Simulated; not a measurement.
# Sn2Os (built on the sites of a database entry of FeSi2): vibrational entropy S against temperature, fitted and tested on a withheld row

System: Sn2Os (built on the sites of a database entry of FeSi2), 1 Os and 2 Sn in the cell, space group P4/mmm. Cell as run: a = 3.173, b = 3.173, c = 6.142 Å, angles 90.0, 90.0, 90.0°, 3 atoms. From the study “Lattice dynamics of Sn2Os (built on the sites of a database entry of FeSi2)”.

Method: DFT PBEsol, scalar-relativistic, plane waves, PAW. Settings shared by all rows: cutoff 420 eV, 16×16×8 k-mesh, 4×4×2 q-mesh, Methfessel-Paxton occupations, smearing width 0.2 eV. The program's warnings: phonon interpolation lacks quadrupole term. Spin-orbit coupling is left out, which can matter for the heavy elements here. The starting cell was built on a prototype and not taken from a measurement, so the phase need not exist. These are harmonic frequencies at zero temperature: anharmonic shifts, linewidths and thermal expansion are left out.

Harmonic thermodynamic functions per atom, from the density of states. Interpolated from a 4×4×2 q mesh.

Results; the value marked ? is withheld:

```
temperature (K)  vibrational entropy S (J/mol-atom/K)
              0                                  0.00
             50                                  5.27
            100                                 15.58
            200                                 30.40
            300                                 40.01
            400                                 47.01
            500                                     ?
            600                                 56.99
            700                                 60.80
            800                                 64.12
            900                                 67.04
           1000                                 69.66
```

Choose a law, fit it, and give the withheld vibrational entropy S (temperature = 500 K).

**Law.** At high temperature the harmonic entropy is S = 3R [ln(T/θ₀) + 1] + b/T², with kθ₀ the geometric mean of ħω, so S − 3R ln T is a straight line in 1/T² (3R = 24.943 J/(mol K), T in K). Only rows from 300 K up are used. In symbols, S − 3R ln T = c0 + c1 (10⁴/T²), with vibrational entropy S in J/mol-atom/K.

**Fit.** Least squares on 7 rows: the means are 0.0371096 for 10⁴/T² and -102.539 for S − 3R ln T; the sums about the means are Sxx = 0.00829651 and Sxy = 0.0313854. So c1 = Sxy/Sxx = 3.783 and c0 = -102.539 − c1 × 0.0371096 = -102.679.

```csv
temperature (K),10⁴/T²,S − 3R ln T,computed,fit,computed − fit
300,0.11111,-102.2617,40.01,40.013,-0.003
400,0.0625,-102.4375,47.01,47.005,0.005
600,0.027778,-102.5712,56.99,56.987,0.003
700,0.020408,-102.6062,60.80,60.804,-0.004
800,0.015625,-102.6169,64.12,64.117,0.003
900,0.012346,-102.6349,67.04,67.043,-0.003
1000,0.01,-102.6429,69.66,69.662,-0.002
```

The intercept is 3R (1 − ln θ₀), so θ₀ = exp(1 − c0/3R) = 167 K, or 116 cm⁻¹.

**Prediction.** At temperature = 500 K, 10⁴/T² = 0.04, the fit gives S − 3R ln T = -102.5277, so the law predicts 52.486 J/mol-atom/K. The computed value is 52.49 J/mol-atom/K, within one unit of its last digit of the prediction. The row lies between fitted rows, so this is an interpolation.

Measured cost: 8.8 min on 8 threads of Intel Xeon Platinum 8488C (Sapphire Rapids), shared host (DFPT phonons, PBEsol, Sn2Os, 3 atoms, k-mesh 16×16×8, cutoff 420 eV, q-mesh 4×4×2).

[Logs are printed without paths, hosts, clocks, repeated set-up lines and the standing remarks that a program may print on its own settings, such as how far it seeks lower states.]

[Hosts, paths, dates, database ids (printed as entryN), source tags and the programs' standing remarks are cut or masked in the printed files.]
